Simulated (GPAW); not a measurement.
## Near-edge structure at the C K edge of Sc2C (P-3m1)

Aim: the near-edge shape at the C K edge of Sc2C (P-3m1), and what the core hole does to it.

Method: X-ray absorption from dipole matrix elements to empty bands, plane-wave PAW LDA, in GPAW 26.7.0.

## 1. Starting point

Symmetry: P-3m1, No. 164, trigonal system. The conventional cell has a = 3.333 Å, b = 3.333 Å, c = 5.650 Å, α = 90.00°, β = 90.00°, γ = 120.00°. Nearest to Sc lie 3 C at 2.28 Å. Nearest to C lie 6 Sc at 2.28 Å. Farther neighbours are not listed.

Structure file:

```xyz
3
Lattice="3.3328 0.0000 0.0000 -1.6664 2.8863 0.0000 0.0000 0.0000 5.6499" Properties=species:S:1:pos:R:3 pbc="T T T"
Sc    0.0000    1.9242    1.5957
Sc    1.6664    0.9621    4.0541
C     0.0000    0.0000    2.8249
```

## 2. The field without a hole

A plain self-consistent run shows whether there is a gap, which decides the set-up of the core-hole run.

scf.py

```python
import numpy as np
from ase import Atoms
from ase.parallel import parprint, paropen
from gpaw import GPAW, PW, FermiDirac, Mixer, MixerDif, setup_paths
from gpaw.test import gen
setup_paths.insert(0, '.')
gen('C', name='nch1s', xcname='LDA', corehole=(1, 0, 0), write_xml=True)
from gpaw.mpi import world
world.barrier()

atoms = Atoms('Sc2C',
    cell=[[3.33283715, 0, 0],
     [-1.66641858, 2.88632164, 0],
     [0, 0, 5.64986816]],
    scaled_positions=[[0.33333333, 0.66666667, 0.28243633],
     [0.66666667, 0.33333333, 0.71756367],
     [0, 0, 0.5]],
    pbc=True)
atoms.calc = calc = GPAW(legacy_gpaw=True, mode=PW(430, force_complex_dtype=True), xc='LDA', setups={2: 'nch1s'},
    kpts={'size': (9, 9, 5), 'gamma': True}, occupations=FermiDirac(0.05),
    charge=0, mixer=Mixer(0.1, 5, 50), maxiter=150,
    convergence={'density': 0.0001, 'eigenstates': 1e-6}, txt='scf.txt')
energy = atoms.get_potential_energy() + calc.get_reference_energy()
ef = calc.get_fermi_level()
out = dict(energy=energy, fermi=ef, forces=atoms.get_forces().tolist())
parprint(f'all-electron energy {energy:.4f} eV, Fermi level {ef:.4f} eV')
ev = np.array([[calc.get_eigenvalues(k, s) for k in range(len(calc.get_ibz_k_points()))] for s in range(calc.get_number_of_spins())])
out['homo'], out['lumo'], out['counts'] = ev[ev < ef].max(), ev[ev > ef].min(), sorted(set((ev < ef).sum((0, 2)).tolist()))
out['filled'] = (ev[:, 0] < ef).sum(1).tolist()
import json
with paropen('out.json', 'w') as f:
    json.dump(out, f)
```

On the command line:

```sh
OMP_NUM_THREADS=1 mpirun -n 4 gpaw python scf.py
```

Numbers of over 12 decimals in the logs are rounded to 6 here.

Log:

```text
Input parameters:
  convergence: {density: 0.0001,
                eigenstates: 1e-06}
  kpts: {gamma: True,
         size: (9, 9, 5)}
  maxiter: 150
  mixer: {backend: pulay,
          beta: 0.1,
          method: separate,
          nmaxold: 5,
          weight: 50}
  mode: {ecut: 430.0,
         force_complex_dtype: True,
         name: pw}
  occupations: {fixmagmom: False,
                name: fermi-dirac,
                width: 0.05}
  setups: {2: nch1s}

Initialize ...

[... PAW data sets ...]

Reference energy: -42502.058972  # eV

Spin-paired calculation

[... convergence settings ...]
Symmetries present (total): 4
  [... symmetry matrices ...]

405 k-points: 9 x 9 x 5 Monkhorst-Pack grid
115 k-points in the irreducible part of the Brillouin zone
       k-points in crystal coordinates                weights
   0:     0.00000000    0.00000000    0.00000000          1/405
   1:     0.00000000    0.00000000    0.20000000          2/405
   2:     0.00000000    0.00000000    0.40000000          2/405
   3:     0.11111111   -0.22222222    0.00000000          2/405
   4:     0.11111111   -0.22222222    0.20000000          4/405
   5:     0.11111111   -0.22222222    0.40000000          4/405
   6:     0.11111111   -0.11111111   -0.40000000          4/405
   7:     0.11111111   -0.11111111   -0.20000000          4/405
   8:     0.11111111   -0.11111111    0.00000000          4/405
   9:     0.11111111   -0.11111111    0.20000000          4/405
          ...
 114:     0.44444444    0.44444444    0.40000000          4/405

Wave functions: Plane wave expansion
  Cutoff energy: 430.000 eV
  Number of coefficients (min, max): 1088, 1123
  Pulay-stress correction: 0.000000 eV/Ang^3 (de/decut=0.000000)
  Using FFTW library
  Wavefunction extrapolation:
    Improved wavefunction reuse through dual PAW basis

Occupation numbers: Fermi-Dirac:
  width: 0.0500  # eV

Eigensolver
   Davidson(niter=2)

Densities:
  Coarse grid: 16*16*28 grid
  Fine grid: 32*32*56 grid
  Total Charge: 0.000000

Density mixing:
  Method: separate
  Backend: pulay
  Linear mixing parameter: 0.1
  old densities: 5
  Width of damping distribution: 1.1
  Damping of long wavelength oscillations: 50

[... Hamiltonian set-up ...]
Number of atoms: 3
Number of atomic orbitals: 30
Number of bands in calculation: 20
Number of valence electrons: 26
Bands to converge: occupied

... initialized

Initializing position-dependent things.

Density initialized from atomic densities
Creating initial wave functions:
  20 bands from LCAO basis set

            Sc

       C Sc

Atomic positions and initial magnetic moments

Positions:
   0 Sc    -0.000000    1.924214    1.595728    ( 0.0000,  0.0000,  0.0000)
   1 Sc     1.666419    0.962107    4.054140    ( 0.0000,  0.0000,  0.0000)
   2 C      0.000000    0.000000    2.824934    ( 0.0000,  0.0000,  0.0000)

Unit cell:
           periodic     x           y           z      points  spacing
  1. axis:    yes    3.332837    0.000000    0.000000    16     0.1804
  2. axis:    yes   -1.666419    2.886322    0.000000    16     0.1804
  3. axis:    yes    0.000000    0.000000    5.649868    28     0.2018

  Lengths:   3.332837   3.332837   5.649868
  Angles:   90.000000  90.000000 120.000000

Effective grid spacing dv^(1/3) = 0.1965

iter:   1   -25.480759
iter:   2   -23.061080   +0.20  -0.96
iter:   3   -21.592907   +0.69  -1.08
iter:   4   -21.723383   -0.11  -1.52
iter:   5   -21.788470   -0.36  -1.48
iter:   6   -21.877319   -0.31  -1.49
iter:   7   -22.051190   -0.37  -1.91
iter:   8   -22.138937   -0.57  -1.84
[...]
iter:  12   -21.841621   -1.53  -1.82
iter:  13   -21.828528   -1.03  -2.12
iter:  14   -21.837922   -1.45  -2.68
iter:  15   -21.838713c  -2.06  -2.68
iter:  16   -21.839474c  -2.72  -2.89
iter:  17   -21.841121c  -2.22  -2.99
iter:  18   -21.839794c  -3.19  -2.90
iter:  19   -21.839894c  -3.50  -3.59
iter:  20   -21.839865c  -3.99  -3.55
iter:  21   -21.839876c  -4.39  -3.73
[...]
iter:  27   -21.839874c  -4.65  -3.46
iter:  28   -21.839873c  -4.95  -3.93
iter:  29   -21.839872c  -5.50  -3.99
iter:  30   -21.839871c  -5.86  -4.16c
iter:  31   -21.839871c  -5.41  -4.27c
iter:  32   -21.839872c  -5.90  -4.24c
iter:  33   -21.839873c  -6.73c -4.28c

Converged after 33 iterations.

Dipole moment: (-0.000000, 0.000000, -0.000000) |e|*Ang

Energy contributions relative to reference atoms: (reference = -42502.058972)

Kinetic:         +5.603475
Potential:       -6.444287
External:        +0.000000
XC:             -21.312539
Entropy (-ST):   -0.024697
Local:           +0.325826
SIC:             +0.000000
--------------------------
Free energy:    -21.852221
Extrapolated:   -21.839873

Showing only first 2 kpts
 Kpt  Band  Eigenvalues  Occupancy
  0    11      4.40024    2.00000
  0    12      4.40026    2.00000
  0    13      7.50204    0.00000
  0    14      7.60649    0.00000

  1    11      4.38629    2.00000
  1    12      4.38631    2.00000
  1    13      7.33043    0.00000
  1    14      7.53663    0.00000

Fermi level: 5.74847

No gap
No difference between direct/indirect transitions

Forces in eV/Ang:
  0 Sc   -0.00000   -0.00000    0.52544
  1 Sc    0.00000    0.00000   -0.52544
  2 C    -0.00000    0.00000    0.00000
Scalar-relativistic atomic LDA calculation for C (Carbon, Z=6)
Core hole in 1s state (1s occupation: 2.0)
300 radial gridpoints.
|------------------------------------------------|
|------------------------------------------------|
[... the atom generator's iteration count ...]

Energy contributions:
-------------------------
Kinetic:      +37.233774
XC:            -4.729621
Potential:    -69.944456
-------------------------
Total:        -37.440303

state      eigenvalue         ekin         rmax
-----------------------------------------------
1s^2.0 :    -9.951671    15.733548        0.175
2s^2.0 :    -0.501207     1.649369        1.216
2p^2.0 :    -0.198967     1.233970        1.191
-----------------------------------------------
(units: Bohr and Hartree)

Generating PAW setup
Kinetic energy of the core from tauc = 31.481335
Cutoffs:
rc(s)=1.200
rc(p)=1.200
rc(d)=1.200
rc(vbar)=1.080
rc(comp)=1.200
rc(nct)=1.200

Kinetic energy of the core states: 31.467096
Charge: 0.0
Core electrons: 2.0
Valence electrons: 4.0
Pseudo-core charge: 0.032813
Shape function alpha=6.944
Pseudo-electron charge 4.032078
state    eigenvalue         norm
--------------------------------
2s(2) :    -0.501207     1.045313
*s    :     0.498793
2p(2) :    -0.198967     0.954320
*p    :     0.801033
*d    :     0.000000
--------------------------------

Diagonalizing with gridspacing h=0.050

state   all-electron     PAW
-------------------------------
2s:      -0.501207    -0.501829
2p:      -0.198967    -0.199729
*d:                    0.045938
*f:                    0.074849
-------------------------------
all-electron energy -42523.8988 eV, Fermi level 5.7485 eV
```

The job ended after 20 s (4 MPI ranks of Arm Neoverse V2, shared host; peak memory 0.18 GiB).

The mesh shows no gap, so the system is treated as a metal and the core electron is put at the Fermi level (neutral cell).

## 3. Spectrum without a core hole, C atom 3

Without a hole the spectrum is the empty density of states of the right symmetry on the absorber, weighted by matrix elements. It needs only the small cell and serves as the baseline. The data set with a hole of occupation 0 only carries the core orbital.

The absorber has 6 Sc at 2.28 Å (octahedral, site symmetry -3m).

xas.py

```python
import numpy as np
from ase import Atoms
from ase.parallel import parprint, paropen
from gpaw import GPAW, PW, FermiDirac, Mixer, MixerDif, setup_paths
from gpaw.test import gen
setup_paths.insert(0, '.')
gen('C', name='nch1s', xcname='LDA', corehole=(1, 0, 0), write_xml=True)
from gpaw.mpi import world
world.barrier()

atoms = Atoms('Sc2C',
    cell=[[3.33283715, 0, 0],
     [-1.66641858, 2.88632164, 0],
     [0, 0, 5.64986816]],
    scaled_positions=[[0.33333333, 0.66666667, 0.28243633],
     [0.66666667, 0.33333333, 0.71756367],
     [0, 0, 0.5]],
    pbc=True)
atoms.calc = calc = GPAW(legacy_gpaw=True, mode=PW(430, force_complex_dtype=True), xc='LDA', setups={2: 'nch1s'},
    kpts={'size': (12, 12, 6), 'gamma': True}, occupations=FermiDirac(0.1),
    charge=0, mixer=Mixer(0.1, 5, 50), maxiter=150,
    convergence={'density': 0.0001, 'eigenstates': 1e-6}, txt='scf.txt')
energy = atoms.get_potential_energy() + calc.get_reference_energy()
ef = calc.get_fermi_level()
out = dict(energy=energy, fermi=ef, forces=atoms.get_forces().tolist())
parprint(f'all-electron energy {energy:.4f} eV, Fermi level {ef:.4f} eV')
ev = np.array([[calc.get_eigenvalues(k, s) for k in range(len(calc.get_ibz_k_points()))] for s in range(calc.get_number_of_spins())])
out['homo'], out['lumo'], out['counts'] = ev[ev < ef].max(), ev[ev > ef].min(), sorted(set((ev < ef).sum((0, 2)).tolist()))
out['filled'] = (ev[:, 0] < ef).sum(1).tolist()

from ase.units import Ha
from gpaw.xas import dipole_matrix_elements
nb = int(calc.get_number_of_electrons() / 2) + 46
top = nb
nscf = calc.fixed_density(kpts={'size': (7, 7, 4), 'gamma': True},
    convergence={'eigenstates': 1.0}, txt='nscf.txt')
nscf.diagonalize_full_hamiltonian(nbands=nb)
cell = atoms.cell.array
ops = [cell.T @ U.T @ np.linalg.inv(cell.T) for U in nscf.wfs.kd.symmetry.op_scc]
E = np.arange(-25, 34, 0.1)
fwhm = np.interp(E, [4, 25], [0.9, 3.5])
Y, X, zero, highest = 0, 0, 1e9, 1e9
for spin in range(nscf.get_number_of_spins()):
    wfs = nscf.wfs
    A = dipole_matrix_elements(wfs.setups[2])
    eps = np.zeros((wfs.kd.nibzkpts, nb))
    d = np.zeros((3, A.shape[1], wfs.kd.nibzkpts, nb), complex)
    for kpt in wfs.kpt_u:
        if kpt.s == spin and 2 in kpt.P_ani:
            eps[kpt.k] = kpt.eps_n * Ha
            d[:, :, kpt.k] = (kpt.weight * wfs.nspins / 2) ** 0.5 * np.inner(A, kpt.P_ani[2])
    world.sum(eps)
    world.sum(d)
    T = np.einsum('amkn,bmkn->abkn', d, d.conj()).real
    T = sum(np.einsum('ai,ijkn,bj->abkn', R, T, R) for R in ops) / len(ops)
    empty = eps > ef
    zero, highest = min(zero, eps[empty].min()), min(highest, eps[:, top - 1].min())
    lines = [(eps, T, empty)] if spin == 0 else lines + [(eps, T, empty)]
for eps, T, empty in lines:
    f = np.einsum('aakn->akn', T).reshape(3, -1)
    x = eps.ravel() - zero
    w = np.interp(x, E, fwhm) / 2.35482
    g = np.exp(-0.5 * ((E[:, None] - x) / w) ** 2) / (w * (2 * np.pi) ** 0.5)
    Y = Y + (f * empty.ravel()) @ g.T
    X = X + (f * ~empty.ravel()) @ g.T
out.update(E=E.round(2).tolist(), xas=Y.tolist(), xes=X.tolist(), zero=zero, valid=highest - zero, nk=len(eps), nb=nb)
for i in range(0, len(E), 10):
    parprint(f'{E[i]:7.2f}', *(f'{v:10.3e}' for v in Y[:, i]))
import json
with paropen('out.json', 'w') as f:
    json.dump(out, f)
```

On the command line:

```sh
OMP_NUM_THREADS=1 mpirun -n 4 gpaw python xas.py
```

Log:

```text
Input parameters:
  convergence: {density: 0.0001,
                eigenstates: 1e-06}
  kpts: {gamma: True,
         size: (12, 12, 6)}
  maxiter: 150
  mixer: {backend: pulay,
          beta: 0.1,
          method: separate,
          nmaxold: 5,
          weight: 50}
  mode: {ecut: 430.0,
         force_complex_dtype: True,
         name: pw}
  occupations: {fixmagmom: False,
                name: fermi-dirac,
[...]
*p    :     0.801033
*d    :     0.000000
--------------------------------

Diagonalizing with gridspacing h=0.050

state   all-electron     PAW
-------------------------------
2s:      -0.501207    -0.501829
2p:      -0.198967    -0.199729
*d:                    0.045938
*f:                    0.074849
-------------------------------
all-electron energy -42523.9020 eV, Fermi level 5.7394 eV
[...]
32.00  2.181e-04  2.181e-04  1.570e-04
  33.00  1.894e-04  1.894e-04  1.379e-04
[key lines of the parts left out:]
Converged after 31 iterations.
Dipole moment: (-0.000000, -0.000000, -0.000000) |e|*Ang
Free energy:    -21.887713
Fermi level: 5.73940
```

Elapsed: 87 s, on 4 MPI ranks; peak memory 0.36 GiB.

The C K spectrum, C atom 3, no core hole (energy from the lowest empty level; intensity scaled to a mean of 1 over the first 20 eV; polarised curves are means over the symmetry-equivalent atoms):

| E (eV) | isotropic | ε ⊥ c | ε ∥ c |
| --- | --- | --- | --- |
| -2.0 | 0.00 | 0.00 | 0.00 |
| -1.5 | 0.00 | 0.00 | 0.00 |
| -1.0 | 0.00 | 0.00 | 0.00 |
| -0.5 | 0.04 | 0.04 | 0.05 |
| 0.0 | 0.22 | 0.19 | 0.28 |
| 0.5 | 0.38 | 0.34 | 0.46 |
| 1.0 | 0.31 | 0.28 | 0.37 |
| 1.5 | 0.21 | 0.20 | 0.25 |
| 2.0 | 0.29 | 0.31 | 0.25 |
| 2.5 | 0.45 | 0.48 | 0.39 |
| 3.0 | 0.68 | 0.70 | 0.65 |
| 3.5 | 1.08 | 1.10 | 1.03 |
| 4.0 | 1.26 | 1.20 | 1.37 |
| 4.5 | 1.49 | 1.19 | 2.11 |
| 5.0 | 2.09 | 1.79 | 2.68 |
| 5.5 | 2.49 | 2.68 | 2.12 |
| 6.0 | 2.57 | 3.06 | 1.58 |
| 6.5 | 1.97 | 2.23 | 1.47 |
| 7.0 | 1.24 | 1.06 | 1.59 |
| 7.5 | 0.88 | 0.49 | 1.65 |
| 8.0 | 0.74 | 0.35 | 1.51 |
| 8.5 | 0.68 | 0.37 | 1.28 |
| 9.0 | 0.70 | 0.51 | 1.08 |
| 9.5 | 0.81 | 0.72 | 0.99 |
| 10.0 | 0.97 | 0.94 | 1.02 |
| 10.5 | 1.08 | 1.10 | 1.04 |
| 11.0 | 1.06 | 1.13 | 0.91 |
| 11.5 | 0.97 | 1.09 | 0.72 |
| 12.0 | 0.95 | 1.12 | 0.62 |
| 12.5 | 1.08 | 1.31 | 0.64 |
| 13.0 | 1.28 | 1.57 | 0.70 |
| 13.5 | 1.41 | 1.75 | 0.72 |
| 14.0 | 1.36 | 1.69 | 0.69 |
| 14.5 | 1.18 | 1.44 | 0.66 |
| 15.0 | 0.99 | 1.15 | 0.67 |
| 15.5 | 0.88 | 0.94 | 0.75 |
| 16.0 | 0.83 | 0.80 | 0.89 |
| 16.5 | 0.82 | 0.69 | 1.07 |
| 17.0 | 0.80 | 0.60 | 1.21 |
| 17.5 | 0.77 | 0.53 | 1.26 |
| 18.0 | 0.73 | 0.50 | 1.19 |
| 18.5 | 0.69 | 0.50 | 1.06 |
| 19.0 | 0.65 | 0.53 | 0.90 |
| 19.5 | 0.62 | 0.55 | 0.77 |
| 20.0 | 0.59 | 0.56 | 0.66 |
| 20.5 | 0.55 | 0.54 | 0.58 |
| 21.0 | 0.51 | 0.50 | 0.53 |
| 21.5 | 0.47 | 0.46 | 0.50 |
| 22.0 | 0.45 | 0.43 | 0.49 |
| 22.5 | 0.44 | 0.41 | 0.49 |
| 23.0 | 0.45 | 0.42 | 0.49 |
| 23.5 | 0.47 | 0.45 | 0.50 |
| 24.0 | 0.50 | 0.49 | 0.52 |
| 24.5 | 0.54 | 0.54 | 0.53 |
| 25.0 | 0.59 | 0.60 | 0.56 |
| 25.5 | 0.64 | 0.66 | 0.61 |
| 26.0 | 0.71 | 0.73 | 0.67 |
| 26.5 | 0.78 | 0.78 | 0.76 |
| 27.0 | 0.84 | 0.83 | 0.86 |
| 27.5 | 0.89 | 0.86 | 0.95 |
| 28.0 | 0.93 | 0.89 | 1.01 |
| 28.5 | 0.95 | 0.90 | 1.04 |
| 29.0 | 0.94 | 0.90 | 1.02 |
| 29.5 | 0.92 | 0.90 | 0.96 |
| 30.0 | 0.89 | 0.90 | 0.87 |
| 30.5 | 0.84 | 0.88 | 0.77 |
| 31.0 | 0.79 | 0.85 | 0.68 |
| 31.5 | 0.74 | 0.81 | 0.60 |
| 32.0 | 0.69 | 0.76 | 0.55 |

Main maxima below 24 eV (height): 0.6 eV (0.38), 5.8 eV (2.61), 10.7 eV (1.09) and 13.6 eV (1.41). A K edge sees empty p states on the absorber.

The same matrix elements for filled bands give the C K emission of C atom 3 (ground-state approximation; energy from the lowest empty level, largest value 1):

| E (eV) | emission |
| --- | --- |
| -24.00 | 0.00 |
| -23.25 | 0.00 |
| -22.50 | 0.00 |
| -21.75 | 0.00 |
| -21.00 | 0.00 |
| -20.25 | 0.00 |
| -19.50 | 0.00 |
| -18.75 | 0.00 |
| -18.00 | 0.00 |
| -17.25 | 0.00 |
| -16.50 | 0.00 |
| -15.75 | 0.00 |
| -15.00 | 0.00 |
| -14.25 | 0.00 |
| -13.50 | 0.00 |
| -12.75 | 0.00 |
| -12.00 | 0.00 |
| -11.25 | 0.00 |
| -10.50 | 0.00 |
| -9.75 | 0.00 |
| -9.00 | 0.00 |
| -8.25 | 0.00 |
| -7.50 | 0.00 |
| -6.75 | 0.00 |
| -6.00 | 0.00 |
| -5.25 | 0.00 |
| -4.50 | 0.02 |
| -3.75 | 0.24 |
| -3.00 | 0.49 |
| -2.25 | 0.75 |
| -1.50 | 0.90 |
| -0.75 | 0.25 |
| 0.00 | 0.05 |
| 0.75 | 0.00 |
| 1.50 | 0.00 |
| 2.25 | 0.00 |
| 3.00 | 0.00 |

Emission maxima: -1.8 eV (1.00).

## 4. Reference energy of the supercell

The photon energy needs a difference of total energies, so the cell and mesh of the coming hole run are first run without a hole.

Edit scf.py of step 2 so:

```diff
@@ -10,12 +10,21 @@
 
-atoms = Atoms('Sc2C',
-    cell=[[3.33283715, 0, 0],
-     [-1.66641858, 2.88632164, 0],
-     [0, 0, 5.64986816]],
-    scaled_positions=[[0.33333333, 0.66666667, 0.28243633],
-     [0.66666667, 0.33333333, 0.71756367],
-     [0, 0, 0.5]],
+atoms = Atoms('Sc8C4',
+    cell=[[-1.66641858, -2.88632164, -5.64986816],
+     [1.66641858, 2.88632164, -5.64986816],
+     [3.33283715, -5.77264328, 0]],
+    scaled_positions=[[0.69211517, 0.0254485, 0.83333333],
+     [0.69211517, 0.0254485, 0.33333333],
+     [0.19211517, 0.5254485, 0.83333333],
+     [0.19211517, 0.5254485, 0.33333333],
+     [0.30788483, 0.9745515, 0.16666667],
+     [0.30788483, 0.9745515, 0.66666667],
+     [0.80788483, 0.4745515, 0.16666667],
+     [0.80788483, 0.4745515, 0.66666667],
+     [0.75, 0.75, 0],
+     [0.75, 0.75, 0.5],
+     [0.25, 0.25, 0],
+     [0.25, 0.25, 0.5]],
     pbc=True)
-atoms.calc = calc = GPAW(legacy_gpaw=True, mode=PW(430, force_complex_dtype=True), xc='LDA', setups={2: 'nch1s'},
-    kpts={'size': (9, 9, 5), 'gamma': True}, occupations=FermiDirac(0.05),
+atoms.calc = calc = GPAW(legacy_gpaw=True, mode=PW(430, force_complex_dtype=True), xc='LDA', setups={8: 'nch1s'},
+    kpts={'size': (3, 3, 3), 'gamma': True}, occupations=FermiDirac(0.1),
     charge=0, mixer=Mixer(0.1, 5, 50), maxiter=150,
```

On the command line:

```sh
OMP_NUM_THREADS=1 mpirun -n 4 gpaw python scf.py
```

Log:

```text
Input parameters:
  convergence: {density: 0.0001,
                eigenstates: 1e-06}
  kpts: {gamma: True,
         size: (3, 3, 3)}
  maxiter: 150
  mixer: {backend: pulay,
          beta: 0.1,
          method: separate,
          nmaxold: 5,
          weight: 50}
  mode: {ecut: 430.0,
         force_complex_dtype: True,
         name: pw}
  occupations: {fixmagmom: False,
                name: fermi-dirac,
[...]
2s(2) :    -0.501207     1.045313
*s    :     0.498793
2p(2) :    -0.198967     0.954320
*p    :     0.801033
*d    :     0.000000
--------------------------------

Diagonalizing with gridspacing h=0.050

state   all-electron     PAW
-------------------------------
2s:      -0.501207    -0.501829
2p:      -0.198967    -0.199729
*d:                    0.045938
*f:                    0.074849
-------------------------------
all-electron energy -170095.6048 eV, Fermi level 5.7355 eV
[key lines of the parts left out:]
Converged after 40 iterations.
Dipole moment: (-0.000000, -0.000000, -0.000001) |e|*Ang
Free energy:    -87.550657
Fermi level: 5.73547
```

The job ended after 62 s (4 MPI ranks; peak memory 0.29 GiB; 4.1 min of CPU time).

Reference energy: -170095.605 eV with the cores included.

(Part 1 of 3 ends here.)

[Banner, clock and machine lines of the logs are left out without a mark of their own.]

[Logs are printed without paths, hosts, clocks, repeated set-up lines and the standing remarks that a program may print on its own settings, such as how far it seeks lower states.]

[Hosts, paths, dates, database ids (printed as entryN), source tags and the programs' standing remarks are cut or masked in the printed files.]

[Lists of maxima count a maximum above −3 eV only where it reaches 4 % of the highest in the window and stands out from its surroundings by 2 % of it (1.5 % where it reaches 55 %); shoulders and weaker maxima are passed over, and of the rest the first, up to two pre-edge ones and the few strongest are named.]
